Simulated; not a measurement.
# 1T-TiSSe bilayer (AB) in a perpendicular field, part 3 of 4

What dipole does a perpendicular field induce in the 1T-TiSSe bilayer (AB)? A positive field points along +c.

Plane-wave DFT, PBE-D4, built-in PAW (the session's first sound run).

So far. Step 8 (Single point, field 0.35 V/Å): The dipole is 0.214 e·Å, 0.219 e·Å from its value without field.

## Step 9: Response, atoms held

This step: plane-wave DFT, PBE-D4, built-in PAW; response to a field along the normal, atoms held.

The dipoles give the slope, and the difference of two potentials shows where the field is screened.

This step gave:

```yaml
equivalent_conductor_thickness_p_eps_0ae: 11.04 Å
distance_between_the_outer_atoms: 9.059 Å
```

Dipole of the cell against applied field:

```
applied field (V/Å)  dipole of the cell (e·Å)
             -0.200                    -0.130
             -0.100                   -0.0673
              0.000                  -0.00481
              0.100                    0.0577
              0.200                     0.120
              0.350                     0.214
```

Local field over the applied field, running mean. From the potentials at -0.1 and 0.1 V/Å; running mean over 2.5 Å. Table of local field over applied field by z:

z (Å), local field over applied field and a bar:
```
        5      0.996 ##############################
        6      0.964 #############################
        7      0.798 ########################
        8      0.463 ##############
        9      0.138 ####
       10      0.025 
       11      0.014 
       12      0.023 
       13      0.028 
       14      0.025 
       15      0.012 
       16      0.015 
       17      0.032 #
       18      0.153 ####
       19      0.483 ##############
       20      0.822 #########################
       21      0.974 #############################
       22      0.997 ##############################
```

The induced electron density oscillates, so the rows of the table below give means over windows of 2.96 Å about each position, cut where the curve ends. Its maxima inside the range that stand out by 2 % of the span (Å: e/Å³ per V/Å): 8.0: 0.00354, 11.3: 3.7e-4, 14.2: 3.9e-4, 16.9: 5.6e-4, 18.0: -6.5e-4. Its minima: 10.3: -7.5e-4, 12.7: -3.7e-4, 16.1: -4.9e-4, 17.8: -8.8e-4, 18.9: -0.00383.

Electrons, planar mean, per unit field. The induced electron density by z; means over each step:

z (Å), induced electron density (e/Å³ per V/Å) and a bar from the least value:
```
     5.57    0.00022 ##############
     8.53    0.00169 ##############################
    11.49   -0.00012 ###########
    14.45    0.00004 ############
    17.41   -0.00072 ####
    20.37   -0.00111
```

By hand: between -0.1 and 0.1 V/Å the dipole changes by 0.1249 e·Å, a slope of 0.6247 e·Å²/V. A perfect conductor of thickness t has p = ε₀AEt, so t = 180.95 × 0.6247 / 10.238 = 11.04 Å (e/ε₀ = 180.95 V·Å, A in Å²).

The induced dipole is that of a conductor 11.04 Å thick.

## Step 10: Relaxing in the field, field 0.1 V/Å

This step: plane-wave DFT, PBE-D4, built-in PAW.

Now the atoms may follow the field. A weak field makes forces of meV/Å to tens of meV/Å, so the force tolerance is set well below the usual one.

The input, input.yaml:

```yaml
crystal:
  lattice:
    - [3.4382975088, 0.0, 0.0]
    - [-1.7191487544, 2.9776529884, 0.0]
    - [0.0, 0.0, 27.0593710915]
  atoms:
    - { symbol: Se, position: [0.6666666667, 0.3333333333, 0.3326019651] }
    - { symbol: Ti, position: [0.0, 0.0, 0.3928636081] }
    - { symbol: S, position: [0.3333333333, 0.6666666667, 0.4425933158] }
    - { symbol: Se, position: [0.0, 0.0, 0.5574472703] }
    - { symbol: Ti, position: [0.3333333333, 0.6666666667, 0.6175841577] }
    - { symbol: S, position: [0.6666666667, 0.3333333333, 0.6673980349] }
kpoints:
  mp_grid: { grid: [12, 12, 1] }
hamiltonian:
  xc: pbe
  dispersion: d4
scf:
  occupations: { method: fermi_dirac, width: 0.05 }
  convergence: { dr2_threshold: 1.0e-10 }
efield:
  axis: 3
  dipole_correction: true
  ramp_position: 0.97
  ramp_width: 0.06
  amplitude: 0.1
relax:
  f_tol: 0.001
  max_steps: 60
output:
  write_potential: true
  write_density: true
  volumetric_format: npy
```

Run with:

```bash
> dft run input.yaml --threads 4 --pin off --max-ram 6144MiB --backend cpu --events-out ev --progress --plain --runs-dir out
```

Numbers of over 12 decimals in the logs are rounded to 6 here.

The log of the run:

```text
[...]
Crystal: 6 atoms, lattice volume = 277.035 Å³
Basis set: ecut = 420 eV, 5395 PW (Γ), exchange–correlation on 48×48×384 points (8 copies of the dense FFT grid, shifted against one another)
Bands: 41, of which v1, the nominal top of the filled ones, is band 34 counted from 1 (33 counted from 0)
Symmetry: 6 space group operations
[...]
k-points: 19 of 144 (time reversal used)
[...]
SCF iter   1: F=—  HF=-17751.850858 eV  |F-HF|=—  |Δ(HF+E_count)|=         —  Δρ=3.86e-2  dr2=5.30e0  ethr=3.10e-3  p=0.064 e·Å  D=4.19e-2 V/Å  ΔV_dip=-1.13 eV  dr2_dipole=2.25e-2  V_vac-E_F(+/−)=7.32/5.98 eV  ⟨swp⟩=8.8  Hψ=3442  notcnv=0
[...]
SCF iter  13: F=-17750.555413 eV  HF=-17750.555413 eV  |F-HF|=2.58e-10  |Δ(HF+E_count)|=   1.26e-9  Δρ=1.00e-7  dr2=5.43e-11  ethr=1.00e-12  p=0.058 e·Å  D=3.78e-2 V/Å  ΔV_dip=-1.02 eV  dr2_dipole=8.43e-12  V_vac-E_F(+/−)=6.17/4.72 eV  ⟨swp⟩=7.7  Hψ=3877  notcnv=0
SCF 1 converged in 13 iterations: F = -17750.555413 eV  dr2 = 5.43e-11
[...]
relax step   1: F+E_penalty+E_count = -17750.55541308 eV  Δ(F+E_penalty+E_count) = +0.000e0 eV  max|allowed force component| = 1.771e-2 eV/Å  Δτ_max = 0.0000 Å  (13 SCF iters, accepted)
[...]
SCF iter   8: F=-17750.555421 eV  HF=-17750.555421 eV  |F-HF|=7.79e-10  |Δ(HF+E_count)|=   2.09e-9  Δρ=2.30e-7  dr2=6.36e-11  ethr=1.00e-12  p=0.058 e·Å  D=3.79e-2 V/Å  ΔV_dip=-1.02 eV  dr2_dipole=3.10e-12  V_vac-E_F(+/−)=6.17/4.72 eV  ⟨swp⟩=6.7  Hψ=4508  notcnv=0
SCF 2 converged in 8 iterations: F = -17750.555421 eV  dr2 = 6.36e-11
relax step   2: F+E_penalty+E_count = -17750.55542098 eV  Δ(F+E_penalty+E_count) = -7.903e-6 eV  max|allowed force component| = 3.456e-3 eV/Å  Δτ_max = 0.0060 Å  (8 SCF iters, accepted)
SCF iter   1: F=—  HF=-17750.555383 eV  |F-HF|=—  |Δ(HF+E_count)|=         —  Δρ=2.04e-4  dr2=1.20e-4  ethr=2.01e-6  p=0.058 e·Å  D=3.79e-2 V/Å  ΔV_dip=-1.02 eV  dr2_dipole=1.26e-7  V_vac-E_F(+/−)=6.17/4.72 eV  ⟨swp⟩=2.0  Hψ=1403  notcnv=0  defer=10
[...]
SCF iter   8: F=-17750.555431 eV  HF=-17750.555431 eV  |F-HF|=3.57e-10  |Δ(HF+E_count)|=   1.07e-9  Δρ=1.40e-7  dr2=5.79e-11  ethr=1.00e-12  p=0.058 e·Å  D=3.79e-2 V/Å  ΔV_dip=-1.03 eV  dr2_dipole=4.00e-14  V_vac-E_F(+/−)=6.17/4.72 eV  ⟨swp⟩=6.1  Hψ=4292  notcnv=0
SCF 3 converged in 8 iterations: F = -17750.555431 eV  dr2 = 5.79e-11
relax step   3: F+E_penalty+E_count = -17750.55543070 eV  Δ(F+E_penalty+E_count) = -9.718e-6 eV  max|allowed force component| = 3.338e-3 eV/Å  Δτ_max = 0.0030 Å  (8 SCF iters, accepted)
[...]
relax step   4: F+E_penalty+E_count = -17750.55543114 eV  Δ(F+E_penalty+E_count) = -4.447e-7 eV  max|allowed force component| = 1.297e-3 eV/Å  Δτ_max = 0.0004 Å  (7 SCF iters, accepted)
SCF iter   1: F=—  HF=-17750.555375 eV  |F-HF|=—  |Δ(HF+E_count)|=         —  Δρ=7.06e-6  dr2=1.25e-7  ethr=1.67e-9  p=0.058 e·Å  D=3.79e-2 V/Å  ΔV_dip=-1.03 eV  dr2_dipole=2.15e-8  V_vac-E_F(+/−)=6.17/4.72 eV  ⟨swp⟩=2.0  Hψ=1385  notcnv=0  defer=10
[...]
SCF iter   6: F=-17750.555431 eV  HF=-17750.555431 eV  |F-HF|=1.09e-11  |Δ(HF+E_count)|=  4.73e-11  Δρ=6.36e-8  dr2=3.52e-11  ethr=1.00e-12  p=0.058 e·Å  D=3.79e-2 V/Å  ΔV_dip=-1.03 eV  dr2_dipole=7.06e-13  V_vac-E_F(+/−)=6.17/4.72 eV  ⟨swp⟩=7.1  Hψ=3821  notcnv=0
SCF 5 converged in 6 iterations: F = -17750.555431 eV  dr2 = 3.52e-11
relax step   5: F+E_penalty+E_count = -17750.55543120 eV  Δ(F+E_penalty+E_count) = -5.810e-8 eV  max|allowed force component| = 4.697e-4 eV/Å  Δτ_max = 0.0001 Å  (6 SCF iters, accepted)
[...]
the band table was solved once a step of the walk had ended and its energy, with any forces and stress, was formed, with the checks that follow a solve (3569 applications of the Hamiltonian). They found nothing against the state; the energy, forces and stress were not computed again (output.eigenvalues in the input reference)
SCF converged after 6 iterations
Free energy (F): -17750.555431 eV
[...]
Internal energy: -17750.543892 eV  (E = F + TS)
E sigma→0 (E₀):  -17750.549662 eV
Entropy (-TS):   -0.011539 eV (-1.923 meV/atom)
Fermi energy:    0.834355 eV
Dipole field:    D = 0.037931 V/Å  (p = 0.058072 e·Å, saw-weighted, corrected)
Work function:   not extracted (applied field tilts the vacuum); planar V_es + V_field profile in the machine report
[...]
--- Forces (eV/Å), atoms counted from 1 ---
  atom   1  Se     0.00000000     0.00000000     0.00045450
  atom   2  Ti     0.00000000     0.00000000    -0.00016233
  atom   3  S      0.00000000     0.00000000    -0.00030783
  atom   4  Se     0.00000000     0.00000000     0.00046905
  atom   5  Ti     0.00000000     0.00000000    -0.00027359
  atom   6  S      0.00000000     0.00000000    -0.00018347
  max |Σ_I F_I| component: 3.67e-6 eV/Å
--- Band table (eV; the first three rows and the last of 19) ---
  k-point 0: bands = [... 30 lower, 1.2375, 1.2375, 1.2872, 1.2872, 1.3244, 1.3244, 1.3397, 1.3397, ... 3 higher]
  k-point 1: bands = [... 30 lower, 0.4059, 0.4743, 0.7312, 0.7819, 1.4877, 1.5161, 1.7915, 1.8340, ... 3 higher]
  k-point 2: bands = [... 30 lower, -0.4259, 0.0692, 0.2594, 0.3169, 1.3705, 1.4319, 2.1651, 2.2164, ... 3 higher]
  k-point 18: bands = [... 30 lower, -1.6148, -1.5016, -1.4874, -1.3809, 2.0243, 2.0334, 2.2729, 2.3133, ... 3 higher]
--- Relaxed structure (5 steps of the walk, 5 accepted, 0 SCFs on fresh bases) ---
  F+E_penalty+E_count = -17750.55543120 eV   max|allowed force component| = 4.697e-4 eV/Å
  atoms:
    - { symbol: Se, position: [0.666667, 0.333333, 0.332680] }
    - { symbol: Ti, position: [0, 0, 0.392935] }
    - { symbol: S, position: [0.333333, 0.666667, 0.442658] }
    - { symbol: Se, position: [0, 0, 0.557381] }
    - { symbol: Ti, position: [0.333333, 0.666667, 0.617544] }
    - { symbol: S, position: [0.666667, 0.333333, 0.667291] }
```

Run time: 14 s. Hardware: 4 threads of Intel Xeon Platinum 8488C (Sapphire Rapids), shared host; peak memory 0.78 GiB.

No atom moved by 0.005 Å in the relaxation.

Numbers from this step:

- energy at zero smearing: -17750.5497 eV
- dipole along the normal: 0.05807 e·Å

The relaxation took 5 steps and lowered the energy by 1.8e-5 eV; the largest force on the free atoms ends at 4.7e-4 eV/Å.

The dipole is 0.0581 e·Å, 0.0629 e·Å from its value without field.

## Step 11: Field on, atoms free, field -0.1 V/Å

The opposite sign, again from the field-free geometry; the difference of the two cancels what relaxes without a field.

input.yaml: that of step 10 with these lines changed.

```diff
@@ -25,3 +25,3 @@
   ramp_width: 0.06
-  amplitude: 0.1
+  amplitude: -0.1
 relax:
```

The log of the run:

```text
[...]
Crystal: 6 atoms, lattice volume = 277.035 Å³
Basis set: ecut = 420 eV, 5395 PW (Γ), exchange–correlation on 48×48×384 points (8 copies of the dense FFT grid, shifted against one another)
Bands: 41, of which v1, the nominal top of the filled ones, is band 34 counted from 1 (33 counted from 0)
Symmetry: 6 space group operations
[...]
F+E_penalty+E_count = -17750.55636585 eV   max|allowed force component| = 2.945e-4 eV/Å
  atoms:
    - { symbol: Se, position: [0.666667, 0.333333, 0.332691] }
    - { symbol: Ti, position: [0, 0, 0.392936] }
    - { symbol: S, position: [0.333333, 0.666667, 0.442684] }
    - { symbol: Se, position: [0, 0, 0.557379] }
    - { symbol: Ti, position: [0.333333, 0.666667, 0.617463] }
    - { symbol: S, position: [0.666667, 0.333333, 0.667336] }
[key lines of the parts left out:]
SCF converged after 7 iterations
Free energy (F): -17750.556366 eV
Fermi energy:    0.837057 eV
Dipole field:    D = -0.044032 V/Å  (p = -0.067413 e·Å, saw-weighted, corrected)
```

Elapsed: 14 s, on 4 threads; peak memory 0.79 GiB; 53 s of CPU time.

Hardly anything moved in the relaxation; the energy changed by under 0.2 meV an atom.

Numbers from this step:

```yaml
energy_at_zero_smearing: -17750.5505 eV
dipole_along_the_normal: -0.06741 e·Å
```

The relaxation took 5 steps and lowered the energy by 2.2e-5 eV; the largest force on the free atoms ends at 2.9e-4 eV/Å.

The dipole is -0.0674 e·Å, -0.0626 e·Å from its value without field.

## Step 12: Response, atoms relaxed

This step: plane-wave DFT, PBE-D4, built-in PAW; response to a field along the normal, atoms relaxed.

The same analysis on the two relaxed runs holds the ionic part too; their mesh is coarser, so small differences from the held value can come from that.

This step gave:

| Quantity | Value |
| --- | --- |
| equivalent conductor thickness p/(ε₀AE) | 11.09 Å |
| distance between the outer atoms | 9.055 Å |

Dipole of the cell against applied field:

```
applied field (V/Å)  dipole of the cell (e·Å)
            -0.1000                   -0.0674
             0.1000                    0.0581
```

Local field over the applied field, running mean. From the potentials at -0.1 and 0.1 V/Å; running mean over 2.5 Å. Local field over applied field against z:

```
z (Å)  local field over applied field
    5                           0.996
    6                           0.964
    7                           0.792
    8                           0.465
    9                           0.141
   10                         0.00879
   11                          0.0139
   12                          0.0278
   13                          0.0390
   14                          0.0228
   15                          0.0605
   16                         -0.0809
   17                         -0.0277
   18                           0.154
   19                           0.530
   20                           0.791
   21                           0.972
   22                           0.997
```

Electrons, planar mean, per unit field. The induced electron density by z:

z (Å), induced electron density (e/Å³ per V/Å) and a bar from the least value:
```
      4.5     0.0000 ############
      5.0     0.0000 ############
      5.5     0.0001 ############
      6.0     0.0002 ############
      6.5     0.0005 ############
      7.0     0.0012 #############
      7.5     0.0027 ###############
      8.0     0.0040 ################
      8.5     0.0046 ################
      9.0     0.0009 #############
      9.5    -0.0020 ##########
     10.0    -0.0006 ###########
     10.5    -0.0001 ############
     11.0     0.0008 #############
     11.5     0.0012 #############
     12.0     0.0000 ############
     12.5    -0.0015 ##########
     13.0    -0.0013 ###########
     13.5    -0.0002 ############
     14.0     0.0003 ############
     14.5    -0.0002 ############
     15.0    -0.0012 ###########
     15.5    -0.0007 ###########
     16.0    -0.0096 ##
     16.5    -0.0119 
     17.0     0.0181 ##############################
     17.5     0.0080 ####################
     18.0     0.0004 ############
     18.5    -0.0036 ########
     19.0    -0.0057 ######
     19.5    -0.0028 #########
     20.0    -0.0011 ###########
     20.5    -0.0004 ############
     21.0    -0.0001 ############
     21.5     0.0000 ############
     22.0     0.0000 ############
     22.5     0.0000 ############
```

The induced dipole is that of a conductor 11.09 Å thick.

## Step 13: With spin-orbit coupling, k-mesh 12×12×1

This step: plane-wave DFT, PBE, fully relativistic PAW with spin-orbit coupling.

Heavy atoms split their bands by spin-orbit coupling, so this run uses fully relativistic files and two-component states.

input.yaml, the sections that differ from step 11:

```yaml
kpoints:
  mp_grid: { grid: [12, 12, 1] }
  band_path:
    path: [[0, 0, 0], [0.5, 0, 0], [0.33333333, 0.33333333, 0], [0, 0, 0]]
    npoints: 16
hamiltonian:
  xc: pbe
  pseudopotentials: { kind: paw_fr }
magnetization:
  noncollinear: true
  spin_orbit: true
scf:
  occupations: { method: fermi_dirac, width: 0.05 }
  convergence: { dr2_threshold: 1.0e-09 }
efield:
  axis: 3
  dipole_correction: true
  ramp_position: 0.97
  ramp_width: 0.06
  amplitude: 0
# crystal, output: as in step 11
# relax: removed
```

The log of the run:

```text
[...]
non-collinear run that drives no moment, with spin-orbit: no starting moment large enough to seed its density (crystal.atoms[].spin), no starting occupations that ask for one, no magnetisation constraint and no magnetic field, so the semilocal B_xc is pinned to zero
Crystal: 6 atoms, lattice volume = 277.035 Å³
Basis set: ecut = 420 eV, 5395 PW (Γ)
Bands: 82, of which v1, the nominal top of the filled ones, is band 68 counted from 1 (67 counted from 0)
Symmetry: 6 space group operations + 6 with time reversal
[...]
k-points: 19 of 144 (time reversal used)
Projection manifold: j_resolved (fully-relativistic pseudo-atomic orbitals)
[...]
SCF iter   1: F=—  HF=-17750.673530 eV  |F-HF|=—  |Δ(HF+E_count)|=         —  Δρ=3.87e-2  dr2=5.30e0  dr2_m=0.00e0 (ungated)  ethr=3.10e-3  |M|=0.00e0 ∫|m|=0.00e0 μB  |m|>n=0.0e0 m-floor=0.0e0 τ_xc=0.0e0  β_m=1.00  p=-0.000 e·Å  D=-1.22e-7 V/Å  ΔV_dip=0.00 eV  dr2_dipole=1.59e-2  V_vac-E_F(+/−)=6.68/6.68 eV  ⟨swp⟩=7.8  Hψ=7586  notcnv=0
[...]
spin=Noncollinear: LDOS preconditioning applied to the charge; magnetization (m_x, m_y, m_z) channels mix plain (no charge-response kernel on spin).
SCF iter   2: F=—  HF=-17754.247154 eV  |F-HF|=—  |Δ(HF+E_count)|=    3.57e0  Δρ=1.06e-1  dr2=4.67e1  dr2_m=0.00e0 (ungated)  ethr=3.10e-3  |M|=0.00e0 ∫|m|=0.00e0 μB  |m|>n=0.0e0 m-floor=0.0e0 τ_xc=0.0e0  β_m=0.46  p=-0.050 e·Å  D=-3.29e-2 V/Å  ΔV_dip=0.89 eV  dr2_dipole=3.53e-1  V_vac-E_F(+/−)=5.51/4.62 eV  ⟨swp⟩=4.0  Hψ=4212  notcnv=0  defer=34  recentre
[...]
SCF iter  12: F=-17749.373912 eV  HF=-17749.373912 eV  |F-HF|=2.87e-10  |Δ(HF+E_count)|=  9.60e-10  Δρ=2.78e-7  dr2=4.10e-10  dr2_m=0.00e0 (ungated)  ethr=1.47e-12  |M|=0.00e0 ∫|m|=0.00e0 μB  |m|>n=0.0e0 m-floor=0.0e0 τ_xc=0.0e0  p=-0.005 e·Å  D=-3.25e-3 V/Å  ΔV_dip=0.09 eV  dr2_dipole=2.41e-11  V_vac-E_F(+/−)=5.51/5.42 eV  ⟨swp⟩=10.7  Hψ=4665  notcnv=0
SCF 1 converged in 12 iterations: F = -17749.373912 eV  dr2 = 4.10e-10
[...]
SCF converged after 12 iterations
Magnetization: |M| = 0.0000 μB,  M = (+0.0000, +0.0000, +0.0000) μB
Absolute magnetization: 0.0000 μB (∫|m|)
  site 0: m = (+0.0000, +0.0000, +0.0000) μB, |m| = 0.0000 μB  (R = 1.06 Å)
  site 1: m = (+0.0000, +0.0000, +0.0000) μB, |m| = 0.0000 μB  (R = 0.99 Å)
  site 2: m = (+0.0000, +0.0000, +0.0000) μB, |m| = 0.0000 μB  (R = 0.99 Å)
  site 3: m = (+0.0000, +0.0000, +0.0000) μB, |m| = 0.0000 μB  (R = 1.06 Å)
  site 4: m = (+0.0000, +0.0000, +0.0000) μB, |m| = 0.0000 μB  (R = 0.99 Å)
  site 5: m = (+0.0000, +0.0000, +0.0000) μB, |m| = 0.0000 μB  (R = 0.99 Å)
Free energy (F): -17749.373912 eV
[...]
Internal energy: -17749.361799 eV  (E = F + TS)
E sigma→0 (E₀):  -17749.367856 eV
Entropy (-TS):   -0.012113 eV (-2.019 meV/atom)
Fermi energy:    0.843431 eV
Dipole field:    D = -0.003247 V/Å  (p = -0.004971 e·Å, saw-weighted, corrected)
Work function:   Φ+ = 5.5082 eV   Φ− = 5.4203 eV
[...]
--- Band table (eV; the first three rows and the last of 19) ---
  k-point 0: bands = [... 64 lower, 1.3142, 1.3142, 1.3245, 1.3245, 1.3251, 1.3251, 1.3304, 1.3304, ... 10 higher]
  k-point 1: bands = [... 64 lower, 0.7470, 0.7543, 0.7965, 0.8041, 1.4890, 1.4933, 1.5199, 1.5204, ... 10 higher]
  k-point 2: bands = [... 64 lower, 0.2697, 0.2814, 0.3307, 0.3515, 1.3748, 1.3753, 1.4346, 1.4373, ... 10 higher]
  k-point 18: bands = [... 64 lower, -1.4760, -1.4421, -1.3699, -1.3585, 2.0294, 2.0314, 2.0379, 2.0392, ... 10 higher]
```

Run time: 53 s. Hardware: 4 threads; peak memory 2.5 GiB.

This step gave:

| Quantity | Value |
| --- | --- |
| energy at zero smearing | -17749.3679 eV |
| work function, upper face | 5.508 eV |
| work function, lower face | 5.420 eV |
| dipole along the normal | -0.004971 e·Å |
| step between the vacuum levels | 0.08786 eV |

The electronic bands at the labelled points (eV, zero at the Fermi level):

```
  point  band 65  band 66  band 67  band 68  band 69  band 70  band 71  band 72
      Γ     0.47     0.47     0.48     0.48     0.48     0.48     0.49     0.49
halfway    -0.90    -0.88    -0.83    -0.80     0.30     0.31     0.42     0.43
      M    -1.12    -1.12    -1.03    -1.03    -0.04    -0.04     0.10     0.10
halfway    -2.12    -2.05    -1.94    -1.85     0.65     0.68     0.76     0.79
      K    -2.32    -2.29    -2.21    -2.20     1.19     1.19     1.19     1.20
halfway    -1.19    -1.16    -1.09    -1.07     0.71     0.73     0.73     0.75
      Γ     0.47     0.47     0.48     0.48     0.48     0.48     0.49     0.49
```

The work function of the upper face is 5.51 eV.

(Part 3 of 4 ends here.)

[Logs are printed without paths, hosts, clocks, repeated set-up lines and the standing remarks that a program may print on its own settings, such as how far it seeks lower states.]

[Hosts, paths, dates, database ids (printed as entryN), source tags and the programs' standing remarks are cut or masked in the printed files.]

[Maps of the electrostatic potential energy from the program leave out the sawtooth potential of an applied field or a dipole correction, so their vacuum need not be flat; planar profiles and work functions include it.]
